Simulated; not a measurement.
## Magnetic state of Ir/1 ML Ni on Ir(111), fcc site, 2 substrate layers from several starts

A self-consistent run ends on one state, which hangs on the start. Several orders of Ir/1 ML Ni on Ir(111), fcc site, 2 substrate layers are therefore started and their energies compared.

Main program and level: unnamed code; r²SCAN; plane-wave spin-polarised DFT, collinear, PAW, self-consistent single point; PAW set soft_1.

In doubt: warnings of the run leave room for a lower electronic state (step 3), so energies may not be the lowest and differences between runs may mislead.

**1. The structure**

The cell holds 4 atoms: 3 Ir and 1 Ni. Cell: a = 2.709 Å, b = 2.709 Å, c = 20.352 Å, α = 90.0°, β = 90.0°, γ = 120.0°. pseudomorphic film on a typed substrate lattice, hard-sphere layer spacings, unrelaxed, 14 A of vacuum. Vacuum lies along c.

**2. Order 1, typed as ferro +**

The first start has every moment pointing the same way.

Contents of input.yaml:

```yaml
crystal:
  lattice:
    - [2.709068, 0.0, 0.0]
    - [-1.354534, 2.346121, 0.0]
    - [0.0, 0.0, 20.352117]
  atoms:
    - { symbol: Ir, position: [0.0, 0.0, 0.343945] }
    - { symbol: Ir, position: [0.666667, 0.333333, 0.452628] }
    - { symbol: Ni, position: [0.333333, 0.666667, 0.554342], spin: 1.0 }
    - { symbol: Ir, position: [0.0, 0.0, 0.656055] }
magnetization:
  spin_polarized: true
kpoints:
  mp_grid: { grid: [14, 14, 1] }
hamiltonian:
  xc: r2scan
  pseudopotentials: { kind: paw, paw: { folder: soft_1 } }
scf:
  occupations: { method: fermi_dirac, width: 0.1 }
checkpoint:
  write: ground.run
  compress: false
  write_wavefunctions: false
  write_every: 100000
output:
  write_density: true
  write_potential: true
  elf: true
  volumetric_format: npy
```

On the command line:

```bash
$ dft run input.yaml --threads 4 --pin off --max-ram 8192MiB --backend cpu --events-out ev --progress --plain --runs-dir out
```

Numbers of over 12 decimals in the logs are rounded to 6 here.

What it wrote:

```text
Warning: the atoms were moved onto the symmetric positions of the space group found under crystal.symmetry.tolerance 1.0e-5 (fractional; no operation is sought that the atoms, as they stand in a round, miss by more than twice it, and no atom is moved by as much as it), and the run uses the moved positions. Before a round's move an operation carried an atom to 2.71e-6 Å from where it should land, the largest such dist [...]
Engine: dft, aarch64-unknown-linux-gnu
Pseudopotentials: kind: paw
Pseudopotential: Ir, paw, valence charge 17, recommended cutoff 500 eV (meta_gga), soft_1/Ir.paw
Pseudopotential: Ni, paw, valence charge 18, recommended cutoff 500 eV (meta_gga), soft_1/Ni.paw
Functional definition: r2SCAN
  parameter k0 = 0.174
  parameter k1 = 0.065
  parameter a1 = 4.9479
  exchange = r2scan_x(k0 = k0, k1 = k1, a1 = a1)
  correlation = r2scan_c
Crystal: 4 atoms, lattice volume = 129.354 Å³
Basis set: ecut = 500 eV, 3219 PW (Γ), exchange–correlation on 80×80×600 points (64 copies of the dense FFT grid, shifted against one another)
Bands: 42, of which v1, the nominal top of the filled ones, is band 35 counted from 1 (34 counted from 0)
Symmetry: 6 space group operations
Space group: P3m1 (ITA 156), of the structure as read, at distance tolerance 5.1e-5 Å
Magnetic group: BNS 156.49 (UNI 1279), of the structure as read, at distance tolerance 5.1e-5 Å
k-points: 24 of 196 (time reversal used)
Non-local potential: Ir, projectors of the file, l = 0: 3, l = 1: 2, l = 2: 2, l = 3: 1
Non-local potential: Ni, projectors of the file, l = 0: 3, l = 1: 2, l = 2: 3, l = 3: 1
PAW form: soft (Blöchl's): semilocal exchange-correlation on the pseudo side does not see the compensation charge
PAW frozen core: Ir, regenerated for the run's functional (the file was generated under x = pbe(κ = 0.804, μ = 0.219515), c = pbe(β = 0.066725))
PAW frozen core: Ni, regenerated for the run's functional (the file was generated under x = pbe(κ = 0.804, μ = 0.219515), c = pbe(β = 0.066725))
PAW one-centre angular grid: Ir, 590 points (default); XC on 160 Gauss nodes
PAW one-centre angular grid: Ni, 590 points (default); XC on 160 Gauss nodes
Initial density: superposition of atomic densities (neutral atoms: chi_scale 0, normalization atom)
Starting moments: Σ|m| = 1 μB on 1 of 4 sites
Initial wavefunctions: pseudopotential atomic-orbital guess
Functional: x = r2scan, c = r2scan; τ floored in thin density (d = 2e-4 eV/Å³)
SCF iter   1: F=—  HF=-41692.581554 eV  |F-HF|=—  |Δ(HF+E_count)|=         —  Δρ=1.65e-2 (↑1.57e-2 ↓1.65e-2)  dr2=4.59e0  dr2_τ=2.81e-2  dr2_m=5.67e-2  M=1.135 μB ∫|m|=1.262 μB  β_m=1.00  ethr=3.10e-3  ⟨swp⟩=9.3  Hψ=9627  notcnv=0  defer=4
Mixer restart at iter 1: flushing history
preconditioner: auto → LDOS  [metal: Δε(μ)=0.011 eV  Ē_g=6.778 eV  σ=0.100 eV  W_gap=0.03  n_scr=14 (ndim 8)  ℏωp=19.9 eV  f_vac=0.509  D(μ)=5.72/eV (n_scr^D=48)]
spin=Collinear: LDOS preconditioning applied to the charge; magnetization (m = ρ↑ − ρ↓) channel mixes plain (no charge-response kernel on spin).
SCF iter   2: F=—  HF=-41692.857168 eV  |F-HF|=—  |Δ(HF+E_count)|=   2.76e-1  Δρ=1.05e-2 (↑1.05e-2 ↓9.24e-3)  dr2=1.71e0  dr2_τ=6.34e-3  dr2_m=1.04e-2  M=1.227 μB ∫|m|=1.463 μB  β_m=1.00  ethr=3.10e-3  ⟨swp⟩=2.6  Hψ=2992  notcnv=0  defer=15  κ⁻¹=1.0e0(r=1)
SCF iter   3: F=—  HF=-41693.294085 eV  |F-HF|=—  |Δ(HF+E_count)|=   4.37e-1  Δρ=6.30e-3 (↑6.30e-3 ↓5.49e-3)  dr2=6.03e-1  dr2_τ=1.37e-3  dr2_m=1.48e-3  M=1.315 μB ∫|m|=1.671 μB  β_m=1.00  ethr=2.47e-3  ⟨swp⟩=2.9  Hψ=2689  notcnv=0  defer=15  κ⁻¹=8.0e-2(r=2)
SCF iter   4: F=—  HF=-41693.480717 eV  |F-HF|=—  |Δ(HF+E_count)|=   1.87e-1  Δρ=4.29e-3 (↑4.29e-3 ↓2.29e-3)  dr2=8.37e-2  dr2_τ=7.74e-4  dr2_m=3.44e-3  M=1.354 μB ∫|m|=1.841 μB  β_m=1.00  ethr=8.73e-4  ⟨swp⟩=2.9  Hψ=3293  notcnv=0  defer=20  κ⁻¹=2.0e-2(r=3)
SCF iter   5: F=—  HF=-41693.492172 eV  |F-HF|=—  |Δ(HF+E_count)|=         —  Δρ=3.29e-3 (↑2.24e-3 ↓3.29e-3)  dr2=1.12e-2  dr2_τ=3.07e-4  dr2_m=8.04e-3  M=1.262 μB ∫|m|=1.839 μB  β_m=1.00  ethr=1.21e-4  ⟨swp⟩=2.4  Hψ=3293  notcnv=0  defer=20  κ⁻¹=2.0e-2(r=3)
SCF iter   6: F=—  HF=-41693.492613 eV  |F-HF|=—  |Δ(HF+E_count)|=   4.41e-4  Δρ=1.68e-3 (↑8.89e-4 ↓1.68e-3)  dr2=5.22e-3  dr2_τ=1.22e-4  dr2_m=1.24e-3  M=1.229 μB ∫|m|=1.854 μB  β_m=1.00  ethr=1.63e-5  ⟨swp⟩=2.3  Hψ=3030  notcnv=0  defer=20  κ⁻¹=2.6e-3(r=4)
SCF iter   7: F=—  HF=-41693.495285 eV  |F-HF|=—  |Δ(HF+E_count)|=   2.67e-3  Δρ=1.12e-3 (↑5.86e-4 ↓1.12e-3)  dr2=2.08e-3  dr2_τ=4.75e-5  dr2_m=4.83e-4  M=1.172 μB ∫|m|=1.871 μB  β_m=1.00  ethr=7.56e-6  ⟨swp⟩=2.3  Hψ=3147  notcnv=0  defer=21  κ⁻¹=2.6e-4(r=5)
SCF iter   8: F=—  HF=-41693.497797 eV  |F-HF|=—  |Δ(HF+E_count)|=   2.51e-3  Δρ=9.74e-4 (↑8.21e-4 ↓9.74e-4)  dr2=4.31e-4  dr2_τ=9.21e-5  dr2_m=7.73e-4  M=1.060 μB ∫|m|=1.870 μB  β_m=1.00  ethr=3.01e-6  ⟨swp⟩=2.5  Hψ=3999  notcnv=0  defer=20  κ⁻¹=2.2e-5(r=6)
SCF iter   9: F=—  HF=-41693.498552 eV  |F-HF|=—  |Δ(HF+E_count)|=   7.54e-4  Δρ=9.68e-4 (↑8.02e-4 ↓9.68e-4)  dr2=3.88e-4  dr2_τ=8.59e-5  dr2_m=7.35e-4  M=1.033 μB ∫|m|=1.835 μB  β_m=1.00  ethr=6.24e-7  ⟨swp⟩=2.6  Hψ=3863  notcnv=0  defer=20  κ⁻¹=4.8e-6(r=7)
[...]
SCF iter  18: F=—  HF=-41693.501533 eV  |F-HF|=—  |Δ(HF+E_count)|=   2.62e-5  Δρ=6.30e-5 (↑4.14e-5 ↓6.30e-5)  dr2=1.97e-6  dr2_τ=1.90e-7  dr2_m=1.85e-6  M=0.906 μB ∫|m|=1.702 μB  β_m=1.00  ethr=2.75e-9  ⟨swp⟩=3.2  Hψ=4655  notcnv=0  defer=20  κ⁻¹=1.9e-4(r=8)
SCF iter  19: F=—  HF=-41693.501555 eV  |F-HF|=—  |Δ(HF+E_count)|=   2.18e-5  Δρ=4.68e-5 (↑2.81e-5 ↓4.68e-5)  dr2=1.72e-6  dr2_τ=6.51e-8  dr2_m=7.58e-7  M=0.898 μB ∫|m|=1.693 μB  β_m=1.00  ethr=2.75e-9  ⟨swp⟩=3.5  Hψ=4891  notcnv=0  defer=20  κ⁻¹=9.3e-5(r=8)
SCF iter  20: F=—  HF=-41693.501561 eV  |F-HF|=—  |Δ(HF+E_count)|=   5.92e-6  Δρ=3.89e-5 (↑2.94e-5 ↓3.89e-5)  dr2=8.99e-7  dr2_τ=1.10e-7  dr2_m=8.90e-7  M=0.898 μB ∫|m|=1.700 μB  β_m=1.00  ethr=2.49e-9  ⟨swp⟩=3.1  Hψ=4453  notcnv=0  defer=20  κ⁻¹=1.3e-4(r=8)
SCF iter  21: F=—  HF=-41693.501569 eV  |F-HF|=—  |Δ(HF+E_count)|=   7.48e-6  Δρ=3.33e-5 (↑2.77e-5 ↓3.33e-5)  dr2=4.56e-7  dr2_τ=1.08e-7  dr2_m=8.70e-7  M=0.893 μB ∫|m|=1.704 μB  β_m=1.00  ethr=1.30e-9  ⟨swp⟩=3.0  Hψ=4694  notcnv=0  defer=20  κ⁻¹=2.6e-4(r=8)
SCF iter  22: F=—  HF=-41693.501578 eV  |F-HF|=—  |Δ(HF+E_count)|=   9.01e-6  Δρ=2.42e-5 (↑1.67e-5 ↓2.42e-5)  dr2=3.46e-7  dr2_τ=5.05e-8  dr2_m=4.03e-7  M=0.881 μB ∫|m|=1.705 μB  β_m=1.00  ethr=6.61e-10  ⟨swp⟩=4.0  Hψ=5658  notcnv=0  defer=20  κ⁻¹=6.2e-4(r=8)
SCF iter  23: F=—  HF=-41693.501577 eV  |F-HF|=—  |Δ(HF+E_count)|=   2.33e-7  Δρ=1.53e-5 (↑1.45e-5 ↓1.53e-5)  dr2=3.07e-7  dr2_τ=3.01e-8  dr2_m=1.96e-7  M=0.873 μB ∫|m|=1.703 μB  β_m=1.00  ethr=5.02e-10  ⟨swp⟩=4.0  Hψ=5590  notcnv=0  defer=20  κ⁻¹=2.4e-3(r=8)
SCF iter  24: F=—  HF=-41693.501578 eV  |F-HF|=—  |Δ(HF+E_count)|=   1.09e-6  Δρ=1.22e-5 (↑1.21e-5 ↓1.22e-5)  dr2=1.08e-7  dr2_τ=2.23e-8  dr2_m=1.49e-7  M=0.879 μB ∫|m|=1.704 μB  β_m=1.00  ethr=4.45e-10  ⟨swp⟩=3.4  Hψ=4955  notcnv=0  defer=20  κ⁻¹=7.2e-3(r=8)
SCF iter  25: F=—  HF=-41693.501580 eV  |F-HF|=—  |Δ(HF+E_count)|=   1.31e-6  Δρ=7.82e-6 (↑7.17e-6 ↓7.82e-6)  dr2=3.44e-8  dr2_τ=5.67e-9  dr2_m=5.24e-8  M=0.884 μB ∫|m|=1.700 μB  β_m=1.00  ethr=1.56e-10  ⟨swp⟩=4.1  Hψ=5911  notcnv=0  defer=20  κ⁻¹=4.6e-3(r=8)
SCF iter  26: F=—  HF=-41693.501580 eV  |F-HF|=—  |Δ(HF+E_count)|=   1.89e-8  Δρ=9.88e-6 (↑9.88e-6 ↓9.83e-6)  dr2=5.73e-8  dr2_τ=1.22e-8  dr2_m=9.56e-8  M=0.884 μB ∫|m|=1.700 μB  β_m=1.00  ethr=4.99e-11  ⟨swp⟩=6.0  Hψ=8284  notcnv=0  κ⁻¹=1.9e-3(r=8)
SCF iter  27: F=-41693.501580 eV  HF=-41693.501580 eV  |F-HF|=2.06e-8  |Δ(HF+E_count)|=   4.76e-7  Δρ=2.51e-6 (↑2.30e-6 ↓2.51e-6)  dr2=8.59e-9  dr2_τ=7.48e-10  dr2_m=5.07e-9  M=0.884 μB ∫|m|=1.697 μB  ethr=4.99e-11  ⟨swp⟩=6.6  Hψ=7964  notcnv=0
SCF 1 converged in 27 iterations: F = -41693.501580 eV  dr2 = 8.59e-9
  greatest PAW one-centre occupation: 1.002 electrons in one spin orbital (limit 2), on the Ni atom at site 2 (counted from 0), in its partial waves of l = 1
WARN: The output density's exchange-correlation potential varies sharply where the density is thin. Do not read a vacuum level from v_tot or v_xc, or from such a field of the output density. On a cell that repeats whose density bears no net charge and no dipole along the vacuum's axis use v_es (v_loc + v_h of the components); under efield.dipole_correction with no amplitude use v_es + v_field, which holds any externa [...]
this state was not tested for a lower state beside it, because the mixer in use, unlike msr1, does not test its closes by its own steps (another_mixer; see scf.mixing.algorithm and scf.lower_state_search)
SCF converged after 27 iterations
Magnetization: 0.8836 μB (34.9418 up, 34.0582 down)
Absolute magnetization: 1.7017 μB (∫|ρ↑−ρ↓|, with the PAW one-centre terms)
Spin contamination: 0.3330 ħ² per cell (⟨S²⟩ above its minimum at these occupations)
Per-site moments (μB) at R_I (Å): [(-0.238916, 1.117485), (-0.032224, 1.070248), (0.835927, 1.070241), (0.360174, 1.070241)]
Free energy (F): -41693.501580 eV
Harris-Foulkes:  -41693.501580 eV  (|F-HF|=2.06e-8)
Internal energy: -41693.333063 eV  (E = F + TS)
E sigma→0 (E₀):  -41693.417322 eV
Entropy (-TS):   -0.168517 eV (-42.129 meV/atom)
Fermi energy:    6.507312 eV
--- Per-component energies (eV) ---
  E_band       = -1755.074203
  E_kinetic    = 1951.134707
  E_local      = -87839.146194  (includes V_loc(G=0)·N_el)
  E_nonlocal   = 462.905884
  E_hartree    = 43058.397757
  E_xc         = -754.835729
  E_vxc        = -998.048927  (∫ρ·V_xc dr)
  E_paw        = -29546.077211  (= ΣΔE_a)
  E_vpaw       = -1512.050626  (= ΣTr[D̂ρ^β])
  E_aug_tail   = 0.001262  (compensation charges beyond the density's cutoff)
  E_vtau       = 63.323918  (kinetic-family band-sum trace: ∫τ·v_τ [+ j·A + Jᵃ·Aᵃ] dr)
  E_ewald      = 30975.537652
  E_core_change = -1.251190  (= ΣΔE_core)
  E_smearing   = -0.168517  (= −TS)
  E_closure    = -0.000000  (closes the sum)
  Σ components = -41693.501580   (vs F -41693.501580, Δ=0.00e0)
--- Band table (eV; the first three rows and the last of 48) ---
  k-point 0 ↑: bands = [... 31 lower, 4.8180, 4.8180, 5.7821, 5.7821, 6.0079, 6.7180, 6.7180, 7.1414, ... 3 higher]
  k-point 1 ↑: bands = [... 31 lower, 4.7937, 4.8252, 5.4238, 5.7378, 5.8656, 6.0748, 6.6842, 7.2233, ... 3 higher]
  k-point 2 ↑: bands = [... 31 lower, 4.6861, 4.8501, 4.9236, 5.1796, 5.6612, 6.3056, 6.5936, 7.2311, ... 3 higher]
  k-point 23 ↓: bands = [... 31 lower, 5.7309, 6.2784, 6.4598, 7.2453, 7.3165, 11.1950, 11.8227, 13.1960, ... 3 higher]
```

The job ended after 58 s (4 threads of Arm Neoverse V1, shared host; peak memory 0.88 GiB).

Site moment by atom:

| atom | site moment (μB) |
| --- | --- |
| Ir1 | -0.239 |
| Ir2 | -0.032 |
| Ni3 | 0.836 |
| Ir4 | 0.360 |

The run ends ferrimagnetic, with moments up to 0.836 μB.

Spin density in the ca plane at fractional y = 0.000, with atoms of Ir within 0.2 Å of it.

Values in e/Å³, 5 rows by 16 columns, each cell a mean:
```
 0.00  0.00  0.00 -0.02 -0.07 -0.07  0.00  0.00  0.00 -0.01  0.08  0.11  0.05  0.00  0.00  0.00
 0.00  0.00  0.00  0.00 -0.01 -0.01  0.00 -0.01  0.00  0.01  0.01  0.03  0.01  0.00  0.00  0.00
 0.00  0.00  0.00  0.00  0.00  0.00  0.01 -0.01  0.01  0.01  0.00  0.00  0.00  0.00  0.00  0.00
 0.00  0.00  0.00 -0.01 -0.03 -0.02  0.00  0.00  0.00  0.00  0.02  0.06  0.02  0.00  0.00  0.00
 0.00  0.00  0.00 -0.02 -0.09 -0.09  0.00  0.00  0.00 -0.01  0.12  0.13  0.06  0.00  0.00  0.00
```
Columns run along c (16.0 Å, from fractional 0.11 to 0.90 of the cell), rows up along a (2.7 Å). Atoms in or near the plane, at fractional coordinates: Ir at (0.34, 0.00), Ir at (0.66, 0.00).

Valence density in the ca plane at fractional y = 0.000, with atoms of Ir within 0.2 Å of it. It is the smooth field of the valence electrons, not physical close to the nuclei.

Ten steps, logarithmic in the rise over the least value, from '0' (0.0 e/Å³) to '9' (9.5 e/Å³), each cell a mean:
```
00000000013799974333322222235899852100000000
00000000012578753344432223234688642000000000
00000000012355543355543334333455421000000000
00000000001233333456643345432333321000000000
00000000011344433456543344333344321000000000
00000000012467643344432233334577531000000000
00000000013689864333332222235799842100000000
00000000013799974333322222235899852100000000
```
Columns run along c (16.0 Å, from fractional 0.11 to 0.90 of the cell), rows up along a (2.7 Å). Atoms in or near the plane, at fractional coordinates: Ir at (0.34, 0.00), Ir at (0.66, 0.00).

ELF in the ca plane at fractional y = 0.000, with atoms of Ir within 0.2 Å of it. It is the smooth field of the valence electrons, not physical close to the nuclei.

Values, 5 rows by 16 columns, each cell a mean:
```
0.00 0.00 0.04 0.18 0.52 0.48 0.29 0.27 0.18 0.25 0.46 0.55 0.26 0.06 0.01 0.00
0.00 0.00 0.05 0.21 0.36 0.32 0.30 0.33 0.22 0.17 0.31 0.37 0.24 0.06 0.01 0.00
0.00 0.00 0.05 0.23 0.34 0.28 0.34 0.37 0.23 0.17 0.27 0.33 0.25 0.06 0.00 0.00
0.00 0.00 0.05 0.19 0.43 0.39 0.28 0.30 0.21 0.18 0.37 0.46 0.24 0.06 0.01 0.00
0.00 0.00 0.04 0.18 0.51 0.47 0.29 0.27 0.17 0.27 0.46 0.52 0.27 0.06 0.01 0.00
```
Columns run along c (16.0 Å, from fractional 0.11 to 0.90 of the cell), rows up along a (2.7 Å). Atoms in or near the plane, at fractional coordinates: Ir at (0.34, 0.00), Ir at (0.66, 0.00).

**3. Run 2 (antiferro q=(0,1/2,0) +−)**

Wavevectors q are in fractions of the reciprocal vectors of the first cell as typed.

Now an order with opposed moments, at the same cutoff and smearing.

This order needs a doubled cell of 8 atoms.

input.yaml, the sections that differ from step 2:

```yaml
crystal:
  lattice:
    - [2.709068, 0.0, 0.0]
    - [-2.709068, 4.692242, 0.0]
    - [0.0, 0.0, 20.352117]
  atoms:
    - { symbol: Ir, position: [0.0, 0.0, 0.343945] }
    - { symbol: Ir, position: [0.0, 0.5, 0.343945] }
    - { symbol: Ir, position: [0.666667, 0.1666665, 0.452628] }
    - { symbol: Ir, position: [0.666667, 0.6666665, 0.452628] }
    - { symbol: Ni, position: [0.333333, 0.3333335, 0.554342], spin: 1.0 }
    - { symbol: Ni, position: [0.333333, 0.8333335, 0.554342], spin: -1.0 }
    - { symbol: Ir, position: [0.0, 0.0, 0.656055] }
    - { symbol: Ir, position: [0.0, 0.5, 0.656055] }
kpoints:
  mp_grid: { grid: [14, 7, 1] }
# magnetization, hamiltonian, scf, checkpoint: as in step 2
# output: removed
```

What it wrote:

```text
[...]
Crystal: 8 atoms, lattice volume = 258.708 Å³
Basis set: ecut = 500 eV, 6503 PW (Γ), exchange–correlation on 80×160×600 points (64 copies of the dense FFT grid, shifted against one another)
Bands: 84, of which v1, the nominal top of the filled ones, is band 69 counted from 1 (68 counted from 0)
Symmetry: 2 space group operations
[...]
k-points: 32 of 98 (time reversal used)
[...]
Starting moments: Σ|m| = 2 μB on 2 of 8 sites
Starting magnetic order: antiferromagnet; a translation exchanges its spin sublattices: spin-degenerate at every k-point
[...]
SCF iter   1: F=—  HF=-83384.950864 eV  |F-HF|=—  |Δ(HF+E_count)|=         —  Δρ=1.57e-2 (↑1.57e-2 ↓1.57e-2)  dr2=1.01e1  dr2_τ=5.49e-2  dr2_m=5.61e-2  M=0.000 μB ∫|m|=2.295 μB  β_m=0.30  ethr=3.10e-3  ⟨swp⟩=7.8  Hψ=11993  notcnv=0  defer=33
[...]
SCF iter  22: F=-83386.956725 eV  HF=-83386.956725 eV  |F-HF|=3.48e-8  |Δ(HF+E_count)|=   4.54e-8  Δρ=2.44e-6 (↑2.44e-6 ↓2.44e-6)  dr2=5.77e-8  dr2_τ=2.23e-10  dr2_m=7.30e-9  M=0.000 μB ∫|m|=2.903 μB  ethr=2.23e-11  ⟨swp⟩=1.7  Hψ=8267  notcnv=0
SCF 1 converged in 22 iterations: F = -83386.956725 eV  dr2 = 5.77e-8
[...]
WARN: an SCF from ferrimagnetic starting moments (0.32, 0.32, 0.00, 0.00, -1.00, -1.00, 0.00, 0.00 Bohr magnetons, atom by atom) was not made, by what the run has read of turns of its moments that order reads lower: the deck asks for what bars it, or types moments that do (magnetization.spin_polarized, in the input reference, names some of the keys), or the run goes by scf.lower_state_search: light, the default, which as a rule tries one only behind a close that has lost an order of both signs, or on which an open d or half-filled 4f shell of a PAW file has lost a moment that was set nearer to Hund's than to what is left; [rest of the remark cut]
[...]
SCF converged after 22 iterations
Magnetization: 0.0000 μB (69.0000 up, 69.0000 down)
Absolute magnetization: 2.9240 μB (∫|ρ↑−ρ↓|, with the PAW one-centre terms)
[...]
Per-site moments (μB) at R_I (Å): [(-0.309932, 1.117485), (0.309932, 1.117485), (0.0050898, 1.070248), (-0.0050898, 1.070248), (0.794644, 1.070241), (-0.794644, 1.070241), (-0.018285, 1.070241), (0.018285, 1.070241)]
Free energy (F): -83386.956725 eV
[...]
Internal energy: -83386.653181 eV  (E = F + TS)
E sigma→0 (E₀):  -83386.804953 eV
Entropy (-TS):   -0.303544 eV (-37.943 meV/atom)
Fermi energy:    6.518330 eV
[...]
```

It took 1.7 min on 4 threads; peak memory 1.8 GiB; 6.7 min of CPU time.

Site moment by atom:

| atom | site moment (μB) |
| --- | --- |
| Ir1 | -0.310 |
| Ir2 | 0.310 |
| Ir3 | 0.005 |
| Ir4 | -0.005 |
| Ni5 | 0.795 |
| Ni6 | -0.795 |
| Ir7 | -0.018 |
| Ir8 | 0.018 |

The run ends antiferromagnetic, with moments up to 0.795 μB, 5.80 meV an atom above the first run in free energy.

**4. Energies of the orders**

Lowest of the starts tried; no proof of the ground state. Ranking, by row:

| typed order | final state | order kept | energy over the lowest (meV an atom) | energy (meV a magnetic atom) | largest moment (μB) | net moment (μB a cell) | atoms |
| --- | --- | --- | --- | --- | --- | --- | --- |
| ferro + | ferrimagnetic | yes | 0 | 0 | 0.836 | 0.884 | 4 |
| antiferro q=(0,1/2,0) +- | antiferromagnetic | yes | 5.804 | 23.22 | 0.795 | 0 | 8 |

**5. Results**

- lowest state found: ferrimagnetic (typed ferro +)
- largest site moment in that state: 0.836 μB
- net moment a cell in that state: 0.88 μB
- next state: antiferromagnetic, 23.2 meV a magnetic atom higher

What this shows: Of the runs that finished, the ferrimagnetic state from the start «ferro +» lies lowest, with moments up to 0.836 μB, 23 meV a magnetic atom below the next, an antiferromagnetic state. The moments on Ni change by no more than 5 % between the orders, so they keep their size. These are free energies at a smearing of 0.1 eV.

**Limits.** Only free energies at a smearing of 0.1 eV are compared; with states at the Fermi level the differences shift at zero width. Only the starts of this study were tried; further patterns, canted and longer-period orders are not in the ranking. The self-consistent state leaves out spin–orbit coupling, though moments sit on 4d or 5d atoms.

[Logs and program files are shortened in this print: banners, set-up blocks, solver, clock and traceback lines can be left out without a mark of their own.]

[Logs are printed without paths, hosts, clocks, repeated set-up lines and the standing remarks that a program may print on its own settings, such as how far it seeks lower states.]

[Hosts, paths, dates, database ids (printed as entryN), source tags and the programs' standing remarks are cut or masked in the printed files.]

[Where a cell is said to come from a database of computed structures, the database is the Materials Project.]
